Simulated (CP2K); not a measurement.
# Inner-shell spectrum of methylpyrazine, part 2 of 2

Wanted: line positions and strengths at the N K edge of methylpyrazine.

CP2K 2026.2; core excitations of methylpyrazine by linear-response TDDFT with core-valence separation.

So far. Step 2 (Relaxing the start structure): The optimisation converged. Bond lengths (Å): C1–C2 1.504, C2–C3 1.409, C2–N7 1.347, C3–N4 1.340, N4–C5 1.346, C5–C6 1.396, C6–N7 1.345, C–H 1.092 to 1.100. Step 4 (GW2X correction, N K edge): Against PBEh(45%) in aug-cc-pVDZ, the leading lines move by +4.94 eV (N4, to 399.47) and +4.84 eV (N7, to 399.44).

## (5) Another functional, N K edge

Level of this step: core excitations by linear-response TDDFT with core-valence separation, all-electron GAPW, BHandHLYP (CP2K).

Changed: functional from PBEh(45%) to BHandHLYP.

run.inp

```
&GLOBAL
  PROJECT mol
  RUN_TYPE ENERGY
  PRINT_LEVEL LOW
  PREFERRED_DIAG_LIBRARY SCALAPACK
&END GLOBAL
&FORCE_EVAL
  &DFT
    BASIS_SET_FILE_NAME EMSL_BASIS_SETS
    POTENTIAL_FILE_NAME POTENTIAL
    AUTO_BASIS RI_XAS MEDIUM
    CHARGE 0
    &MGRID
      CUTOFF 300
      REL_CUTOFF 50
      NGRIDS 5
    &END MGRID
    &QS
      METHOD GAPW
    &END QS
    &POISSON
      PERIODIC NONE
      PSOLVER WAVELET
    &END POISSON
    &SCF
      SCF_GUESS ATOMIC
      EPS_SCF 1.0E-07
      MAX_SCF 60
    &END SCF
    &XC
      &XC_FUNCTIONAL
        &HYB_GGA_XC_BHANDHLYP
        &END HYB_GGA_XC_BHANDHLYP
      &END XC_FUNCTIONAL
      &HF
        FRACTION 0.5
        &MEMORY
          MAX_MEMORY 4800
        &END MEMORY
      &END HF
    &END XC
    &XAS_TDP
      &DONOR_STATES
        DEFINE_EXCITED BY_INDEX
        ATOM_LIST 4 7
        STATE_TYPES 1s 1s
        N_SEARCH 7
        LOCALIZE
      &END DONOR_STATES
      TAMM_DANCOFF T
      N_EXCITED 30
      GRID N 150 200
      &KERNEL
        RI_REGION 3
        &XC_FUNCTIONAL
          &HYB_GGA_XC_BHANDHLYP
          &END HYB_GGA_XC_BHANDHLYP
        &END XC_FUNCTIONAL
        &EXACT_EXCHANGE
          FRACTION 0.5
        &END EXACT_EXCHANGE
      &END KERNEL
    &END XAS_TDP
    &LOCALIZE
    &END LOCALIZE
  &END DFT
  &SUBSYS
    &CELL
      ABC 14 14 14
      PERIODIC NONE
    &END CELL
    &TOPOLOGY
      &CENTER_COORDINATES
      &END CENTER_COORDINATES
    &END TOPOLOGY
    &COORD
      C     2.001406   -0.489012   -0.251422
      C     0.548146   -0.144367   -0.077426
      C     0.129878    0.868928    0.808110
      N    -1.154330    1.205199    0.988423
      C    -2.043777    0.503820    0.261050
      C    -1.644265   -0.502215   -0.620082
      N    -0.353755   -0.838143   -0.798704
      H     2.454322   -0.793455    0.703126
      H     2.572685    0.375048   -0.620385
      H     2.101830   -1.310698   -0.968567
      H     0.866395    1.428779    1.391597
      H    -3.098541    0.756478    0.388653
      H    -2.379994   -1.060361   -1.204373
    &END COORD
    &KIND C
      BASIS_SET aug-cc-pVDZ
      POTENTIAL ALL
    &END KIND
    &KIND N
      BASIS_SET aug-cc-pVDZ
      POTENTIAL ALL
    &END KIND
    &KIND H
      BASIS_SET aug-cc-pVDZ
      POTENTIAL ALL
    &END KIND
  &END SUBSYS
&END FORCE_EVAL
```

Launch:

```sh
$ OMP_NUM_THREADS=2 cp2k.psmp -i run.inp -o run.out
```

Numbers of over 12 decimals in the logs are rounded to 6 here.

Log:

```text
 [... SCF ...]
 Total energy:                                              -303.484512
 [...]
  # Start of calculations for donor state of type 1s for atom   4 of kind N
    The following localized MO(s) have been associated with the donor state(s)
    based on the overlap with the components of a minimal STO basis:
                                             Spin   MO index     overlap(sum)
                                                1          1          0.99098
[...]
Mulliken population analysis retricted to the associated MO(s) yields:
                                                  Spin  MO index     charge
                                                     1         2      0.989
    Calculations done:
    First singlet XAS excitation energy (eV):                397.281962
  !===========================================================================!
  !     End of TDDFPT driven X-rays absorption spectroscopy calculations      !
  !===========================================================================!
 ENERGY| Total FORCE_EVAL ( QS ) energy [hartree]           -303.484512
```

Wall time 2.6 min (2 threads of Arm Neoverse N1, shared host); peak memory 2.6 GiB.

Against PBEh(45%) in aug-cc-pVDZ, the leading lines move by +2.15 eV (N4, to 396.68) and +2.68 eV (N7, to 397.28); the strength of N4's goes from 0.0544 to 0.0566. The next line of N4 over the strength cut lies 7.48 eV higher, against 7.16.

## (6) GW2X on another functional, N K edge

Changed: functional from PBEh(45%) to BHandHLYP and GW2X switched on. The orbitals of the earlier run with this functional and basis are copied in, so most of the SCF is skipped.

run.inp

```
&GLOBAL
  PROJECT mol
  RUN_TYPE ENERGY
  PRINT_LEVEL LOW
  PREFERRED_DIAG_LIBRARY SCALAPACK
&END GLOBAL
&FORCE_EVAL
  &DFT
    BASIS_SET_FILE_NAME EMSL_BASIS_SETS
    POTENTIAL_FILE_NAME POTENTIAL
    AUTO_BASIS RI_XAS MEDIUM
    CHARGE 0
    &MGRID
      CUTOFF 300
      REL_CUTOFF 50
      NGRIDS 5
    &END MGRID
    &QS
      METHOD GAPW
    &END QS
    &POISSON
      PERIODIC NONE
      PSOLVER WAVELET
    &END POISSON
    &SCF
      SCF_GUESS RESTART
      EPS_SCF 1.0E-07
      MAX_SCF 60
    &END SCF
    &XC
      &XC_FUNCTIONAL
        &HYB_GGA_XC_BHANDHLYP
        &END HYB_GGA_XC_BHANDHLYP
      &END XC_FUNCTIONAL
      &HF
        FRACTION 0.5
        &MEMORY
          MAX_MEMORY 4800
        &END MEMORY
      &END HF
    &END XC
    &XAS_TDP
      &DONOR_STATES
        DEFINE_EXCITED BY_INDEX
        ATOM_LIST 4 7
        STATE_TYPES 1s 1s
        N_SEARCH 7
        LOCALIZE
      &END DONOR_STATES
      TAMM_DANCOFF T
      N_EXCITED 30
      GRID N 150 200
      &KERNEL
        RI_REGION 3
        &XC_FUNCTIONAL
          &HYB_GGA_XC_BHANDHLYP
          &END HYB_GGA_XC_BHANDHLYP
        &END XC_FUNCTIONAL
        &EXACT_EXCHANGE
          FRACTION 0.5
        &END EXACT_EXCHANGE
      &END KERNEL
      &GW2X
      &END GW2X
    &END XAS_TDP
    &LOCALIZE
    &END LOCALIZE
  &END DFT
  &SUBSYS
    &CELL
      ABC 14 14 14
      PERIODIC NONE
    &END CELL
    &TOPOLOGY
      &CENTER_COORDINATES
      &END CENTER_COORDINATES
    &END TOPOLOGY
    &COORD
      C     2.001406   -0.489012   -0.251422
      C     0.548146   -0.144367   -0.077426
      C     0.129878    0.868928    0.808110
      N    -1.154330    1.205199    0.988423
      C    -2.043777    0.503820    0.261050
      C    -1.644265   -0.502215   -0.620082
      N    -0.353755   -0.838143   -0.798704
      H     2.454322   -0.793455    0.703126
      H     2.572685    0.375048   -0.620385
      H     2.101830   -1.310698   -0.968567
      H     0.866395    1.428779    1.391597
      H    -3.098541    0.756478    0.388653
      H    -2.379994   -1.060361   -1.204373
    &END COORD
    &KIND C
      BASIS_SET aug-cc-pVDZ
      POTENTIAL ALL
    &END KIND
    &KIND N
      BASIS_SET aug-cc-pVDZ
      POTENTIAL ALL
    &END KIND
    &KIND H
      BASIS_SET aug-cc-pVDZ
      POTENTIAL ALL
    &END KIND
  &END SUBSYS
&END FORCE_EVAL
```

Log:

```text
 [... SCF ...]
 Total energy:                                              -303.484512
 [...]
  # Start of calculations for donor state of type 1s for atom   4 of kind N
    The following localized MO(s) have been associated with the donor state(s)
    based on the overlap with the components of a minimal STO basis:
                                             Spin   MO index     overlap(sum)
                                                1          1          0.99098
[...]
4                        0.000066
      Final GW2X shift for this donor MO (eV):   1.971515
    Calculations done:
    First singlet XAS excitation energy (eV):                399.253473
    Ionization potentials for XPS (GW2X):                    405.674788
  !===========================================================================!
  !     End of TDDFPT driven X-rays absorption spectroscopy calculations      !
  !===========================================================================!
 ENERGY| Total FORCE_EVAL ( QS ) energy [hartree]           -301.741856
```

The job ended after 60 s (2 threads; peak memory 2.7 GiB).

The closing ENERGY line (-301.742 Ha) differs from the SCF total energy (-303.485 Ha); it is printed after the GW2X step and isn't used here.

Against PBEh(45%) in aug-cc-pVDZ, the leading lines move by +4.22 eV (N4, to 398.75) and +4.65 eV (N7, to 399.25). The next line of N4 over the strength cut lies 7.48 eV higher, against 7.16.

```csv
atom,GW2X shift (eV),core ionisation energy (eV),leading line (eV),term value (eV)
N4,2.07,405.88,398.75,7.13
N7,1.97,405.67,399.25,6.42
```

## (7) Another basis, N K edge

Changed: basis from aug-cc-pVDZ to pc-2.

run.inp

```
&GLOBAL
  PROJECT mol
  RUN_TYPE ENERGY
  PRINT_LEVEL LOW
  PREFERRED_DIAG_LIBRARY SCALAPACK
&END GLOBAL
&FORCE_EVAL
  &DFT
    BASIS_SET_FILE_NAME EMSL_BASIS_SETS
    POTENTIAL_FILE_NAME POTENTIAL
    AUTO_BASIS RI_XAS MEDIUM
    CHARGE 0
    &MGRID
      CUTOFF 300
      REL_CUTOFF 50
      NGRIDS 5
    &END MGRID
    &QS
      METHOD GAPW
    &END QS
    &POISSON
      PERIODIC NONE
      PSOLVER WAVELET
    &END POISSON
    &SCF
      SCF_GUESS ATOMIC
      EPS_SCF 1.0E-07
      MAX_SCF 60
    &END SCF
    &XC
      &XC_FUNCTIONAL
        &HYB_GGA_XC_PBEH
          _BETA 0.45
        &END HYB_GGA_XC_PBEH
      &END XC_FUNCTIONAL
      &HF
        FRACTION 0.45
        &MEMORY
          MAX_MEMORY 4800
        &END MEMORY
      &END HF
    &END XC
    &XAS_TDP
      &DONOR_STATES
        DEFINE_EXCITED BY_INDEX
        ATOM_LIST 4 7
        STATE_TYPES 1s 1s
        N_SEARCH 7
        LOCALIZE
      &END DONOR_STATES
      TAMM_DANCOFF T
      N_EXCITED 30
      GRID N 150 200
      &KERNEL
        RI_REGION 3
        &XC_FUNCTIONAL
          &HYB_GGA_XC_PBEH
            _BETA 0.45
          &END HYB_GGA_XC_PBEH
        &END XC_FUNCTIONAL
        &EXACT_EXCHANGE
          FRACTION 0.45
        &END EXACT_EXCHANGE
      &END KERNEL
    &END XAS_TDP
    &LOCALIZE
    &END LOCALIZE
  &END DFT
  &SUBSYS
    &CELL
      ABC 14 14 14
      PERIODIC NONE
    &END CELL
    &TOPOLOGY
      &CENTER_COORDINATES
      &END CENTER_COORDINATES
    &END TOPOLOGY
    &COORD
      C     2.001406   -0.489012   -0.251422
      C     0.548146   -0.144367   -0.077426
      C     0.129878    0.868928    0.808110
      N    -1.154330    1.205199    0.988423
      C    -2.043777    0.503820    0.261050
      C    -1.644265   -0.502215   -0.620082
      N    -0.353755   -0.838143   -0.798704
      H     2.454322   -0.793455    0.703126
      H     2.572685    0.375048   -0.620385
      H     2.101830   -1.310698   -0.968567
      H     0.866395    1.428779    1.391597
      H    -3.098541    0.756478    0.388653
      H    -2.379994   -1.060361   -1.204373
    &END COORD
    &KIND C
      BASIS_SET pc-2
      POTENTIAL ALL
    &END KIND
    &KIND N
      BASIS_SET pc-2
      POTENTIAL ALL
    &END KIND
    &KIND H
      BASIS_SET pc-2
      POTENTIAL ALL
    &END KIND
  &END SUBSYS
&END FORCE_EVAL
```

Log:

```text
 [... SCF ...]
 Total energy:                                              -303.407245
 [...]
  # Start of calculations for donor state of type 1s for atom   4 of kind N
    The following localized MO(s) have been associated with the donor state(s)
    based on the overlap with the components of a minimal STO basis:
                                             Spin   MO index     overlap(sum)
                                                1          1          0.99869
[...]
Mulliken population analysis retricted to the associated MO(s) yields:
                                                  Spin  MO index     charge
                                                     1         2      0.999
    Calculations done:
    First singlet XAS excitation energy (eV):                394.139875
  !===========================================================================!
  !     End of TDDFPT driven X-rays absorption spectroscopy calculations      !
  !===========================================================================!
 ENERGY| Total FORCE_EVAL ( QS ) energy [hartree]           -303.407245
```

It took 3.7 min on 2 threads; peak memory 4.4 GiB.

Against PBEh(45%) in aug-cc-pVDZ, the leading lines move by -0.46 eV (N4, to 394.07) and -0.46 eV (N7, to 394.14); the strength of N4's goes from 0.0544 to 0.0574. The next line of N4 over the strength cut lies 7.24 eV higher, against 7.16.

```csv
atom,energy (eV),states,"strength, one atom"
N4 (bonded to 2 C),394.07,1,0.0574
,401.31,2,0.0106
,402.42,1,0.0062
,402.46,1,0.0029
N7 (bonded to 2 C),394.14,1,0.0555
,400.93,1,0.0090
,401.04,1,0.0069
,401.42,1,0.0026
```

## (8) Full TDDFT, N K edge

Changed: the Tamm–Dancoff approximation dropped. The orbitals of the earlier run with this functional and basis are copied in, so most of the SCF is skipped.

run.inp

```
&GLOBAL
  PROJECT mol
  RUN_TYPE ENERGY
  PRINT_LEVEL LOW
  PREFERRED_DIAG_LIBRARY SCALAPACK
&END GLOBAL
&FORCE_EVAL
  &DFT
    BASIS_SET_FILE_NAME EMSL_BASIS_SETS
    POTENTIAL_FILE_NAME POTENTIAL
    AUTO_BASIS RI_XAS MEDIUM
    CHARGE 0
    &MGRID
      CUTOFF 300
      REL_CUTOFF 50
      NGRIDS 5
    &END MGRID
    &QS
      METHOD GAPW
    &END QS
    &POISSON
      PERIODIC NONE
      PSOLVER WAVELET
    &END POISSON
    &SCF
      SCF_GUESS RESTART
      EPS_SCF 1.0E-07
      MAX_SCF 60
    &END SCF
    &XC
      &XC_FUNCTIONAL
        &HYB_GGA_XC_PBEH
          _BETA 0.45
        &END HYB_GGA_XC_PBEH
      &END XC_FUNCTIONAL
      &HF
        FRACTION 0.45
        &MEMORY
          MAX_MEMORY 4800
        &END MEMORY
      &END HF
    &END XC
    &XAS_TDP
      &DONOR_STATES
        DEFINE_EXCITED BY_INDEX
        ATOM_LIST 4 7
        STATE_TYPES 1s 1s
        N_SEARCH 7
        LOCALIZE
      &END DONOR_STATES
      TAMM_DANCOFF F
      N_EXCITED 30
      GRID N 150 200
      &KERNEL
        RI_REGION 3
        &XC_FUNCTIONAL
          &HYB_GGA_XC_PBEH
            _BETA 0.45
          &END HYB_GGA_XC_PBEH
        &END XC_FUNCTIONAL
        &EXACT_EXCHANGE
          FRACTION 0.45
        &END EXACT_EXCHANGE
      &END KERNEL
    &END XAS_TDP
    &LOCALIZE
    &END LOCALIZE
  &END DFT
  &SUBSYS
    &CELL
      ABC 14 14 14
      PERIODIC NONE
    &END CELL
    &TOPOLOGY
      &CENTER_COORDINATES
      &END CENTER_COORDINATES
    &END TOPOLOGY
    &COORD
      C     2.001406   -0.489012   -0.251422
      C     0.548146   -0.144367   -0.077426
      C     0.129878    0.868928    0.808110
      N    -1.154330    1.205199    0.988423
      C    -2.043777    0.503820    0.261050
      C    -1.644265   -0.502215   -0.620082
      N    -0.353755   -0.838143   -0.798704
      H     2.454322   -0.793455    0.703126
      H     2.572685    0.375048   -0.620385
      H     2.101830   -1.310698   -0.968567
      H     0.866395    1.428779    1.391597
      H    -3.098541    0.756478    0.388653
      H    -2.379994   -1.060361   -1.204373
    &END COORD
    &KIND C
      BASIS_SET aug-cc-pVDZ
      POTENTIAL ALL
    &END KIND
    &KIND N
      BASIS_SET aug-cc-pVDZ
      POTENTIAL ALL
    &END KIND
    &KIND H
      BASIS_SET aug-cc-pVDZ
      POTENTIAL ALL
    &END KIND
  &END SUBSYS
&END FORCE_EVAL
```

Log:

```text
 [... SCF ...]
 Total energy:                                              -303.340095
 [...]
  # Start of calculations for donor state of type 1s for atom   4 of kind N
    The following localized MO(s) have been associated with the donor state(s)
    based on the overlap with the components of a minimal STO basis:
                                             Spin   MO index     overlap(sum)
                                                1          1          0.99099
[...]
Mulliken population analysis retricted to the associated MO(s) yields:
                                                  Spin  MO index     charge
                                                     1         2      0.989
    Calculations done:
    First singlet XAS excitation energy (eV):                394.596882
  !===========================================================================!
  !     End of TDDFPT driven X-rays absorption spectroscopy calculations      !
  !===========================================================================!
 ENERGY| Total FORCE_EVAL ( QS ) energy [hartree]           -303.340095
```

It took 56 s on 2 threads; peak memory 2.6 GiB; 1.7 min of CPU time.

Against PBEh(45%) in aug-cc-pVDZ, the leading lines stay where they were.

## (9) Scalar relativity, N K edge

Changed: relativity from none to ZORA.

run.inp

```
&GLOBAL
  PROJECT mol
  RUN_TYPE ENERGY
  PRINT_LEVEL LOW
  PREFERRED_DIAG_LIBRARY SCALAPACK
&END GLOBAL
&FORCE_EVAL
  &DFT
    BASIS_SET_FILE_NAME EMSL_BASIS_SETS
    POTENTIAL_FILE_NAME POTENTIAL
    AUTO_BASIS RI_XAS MEDIUM
    CHARGE 0
    &MGRID
      CUTOFF 300
      REL_CUTOFF 50
      NGRIDS 5
    &END MGRID
    &QS
      METHOD GAPW
    &END QS
    &POISSON
      PERIODIC NONE
      PSOLVER WAVELET
    &END POISSON
    &SCF
      SCF_GUESS ATOMIC
      EPS_SCF 1.0E-07
      MAX_SCF 60
    &END SCF
    &RELATIVISTIC
      METHOD ZORA
      ZORA_TYPE MP
      TRANSFORMATION ATOM
    &END RELATIVISTIC
    &XC
      &XC_FUNCTIONAL
        &HYB_GGA_XC_PBEH
          _BETA 0.45
        &END HYB_GGA_XC_PBEH
      &END XC_FUNCTIONAL
      &HF
        FRACTION 0.45
        &MEMORY
          MAX_MEMORY 4800
        &END MEMORY
      &END HF
    &END XC
    &XAS_TDP
      &DONOR_STATES
        DEFINE_EXCITED BY_INDEX
        ATOM_LIST 4 7
        STATE_TYPES 1s 1s
        N_SEARCH 7
        LOCALIZE
      &END DONOR_STATES
      TAMM_DANCOFF T
      N_EXCITED 30
      GRID N 150 200
      &KERNEL
        RI_REGION 3
        &XC_FUNCTIONAL
          &HYB_GGA_XC_PBEH
            _BETA 0.45
          &END HYB_GGA_XC_PBEH
        &END XC_FUNCTIONAL
        &EXACT_EXCHANGE
          FRACTION 0.45
        &END EXACT_EXCHANGE
      &END KERNEL
    &END XAS_TDP
    &LOCALIZE
    &END LOCALIZE
  &END DFT
  &SUBSYS
    &CELL
      ABC 14 14 14
      PERIODIC NONE
    &END CELL
    &TOPOLOGY
      &CENTER_COORDINATES
      &END CENTER_COORDINATES
    &END TOPOLOGY
    &COORD
      C     2.001406   -0.489012   -0.251422
      C     0.548146   -0.144367   -0.077426
      C     0.129878    0.868928    0.808110
      N    -1.154330    1.205199    0.988423
      C    -2.043777    0.503820    0.261050
      C    -1.644265   -0.502215   -0.620082
      N    -0.353755   -0.838143   -0.798704
      H     2.454322   -0.793455    0.703126
      H     2.572685    0.375048   -0.620385
      H     2.101830   -1.310698   -0.968567
      H     0.866395    1.428779    1.391597
      H    -3.098541    0.756478    0.388653
      H    -2.379994   -1.060361   -1.204373
    &END COORD
    &KIND C
      BASIS_SET aug-cc-pVDZ
      POTENTIAL ALL
    &END KIND
    &KIND N
      BASIS_SET aug-cc-pVDZ
      POTENTIAL ALL
    &END KIND
    &KIND H
      BASIS_SET aug-cc-pVDZ
      POTENTIAL ALL
    &END KIND
  &END SUBSYS
&END FORCE_EVAL
```

Log:

```text
 [... SCF ...]
 Total energy:                                              -303.525219
 [...]
  # Start of calculations for donor state of type 1s for atom   4 of kind N
    The following localized MO(s) have been associated with the donor state(s)
    based on the overlap with the components of a minimal STO basis:
                                             Spin   MO index     overlap(sum)
                                                1          1          0.98548
[...]
Mulliken population analysis retricted to the associated MO(s) yields:
                                                  Spin  MO index     charge
                                                     1         2      0.983
    Calculations done:
    First singlet XAS excitation energy (eV):                395.136425
  !===========================================================================!
  !     End of TDDFPT driven X-rays absorption spectroscopy calculations      !
  !===========================================================================!
 ENERGY| Total FORCE_EVAL ( QS ) energy [hartree]           -303.525219
```

Run time: 2.7 min. Hardware: 2 threads; peak memory 2.6 GiB.

Against PBEh(45%) in aug-cc-pVDZ, the leading lines move by +0.54 eV (N4, to 395.07) and +0.54 eV (N7, to 395.14).

## (10) The N K edge level by level

```csv
level,exact exchange (%),N4 (eV),N7 (eV)
PBEh(45%),45,394.53,394.60
BHandHLYP,50,396.68,397.28
PBEh(45%) + GW2X,45,399.47,399.44
BHandHLYP + GW2X,50,398.75,399.25
```

Leading lines.

## (11) What came out

```
N 1s ionisation energy, PBEh(45%) + GW2X  : N4 406.09 and N7 405.90 eV
N K edge, leading lines, PBEh(45%) + GW2X : N4 399.47 eV and N7 399.44 eV
```

What this shows: ZORA raises the N K line by 0.54 eV in this basis. With GW2X the ionisation energy of N4 follows the functional less (406.09 and 405.88 eV) than the term value does (6.62 and 7.13 eV). At the N K edge the leading line of N4 moves from 394.5 eV (PBEh(45%)) to 396.7 eV (BHandHLYP); with GW2X it lies at 399.5 eV (PBEh(45%)) and 398.8 eV (BHandHLYP). At PBEh(45%) + GW2X the leading lines run from N7 (bonded to 2 C) to N4 (bonded to 2 C) over 0.03 eV. Lines are vertical, at one geometry, with no vibrational structure. GW2X ionisation energies and lines can be off by 1 to 2 eV either way, and a good line position may hide errors that cancel. These values hold no scalar relativity, about 0.2 eV for N 1s. Rydberg lines, and the discretised continuum above threshold, depend on the basis and the box.

[Banner, clock and machine lines of the logs are left out without a mark of their own.]

[Logs are printed without paths, hosts, clocks, repeated set-up lines and the standing remarks that a program may print on its own settings, such as how far it seeks lower states.]

[Hosts, paths, dates, database ids (printed as entryN), source tags and the programs' standing remarks are cut or masked in the printed files.]
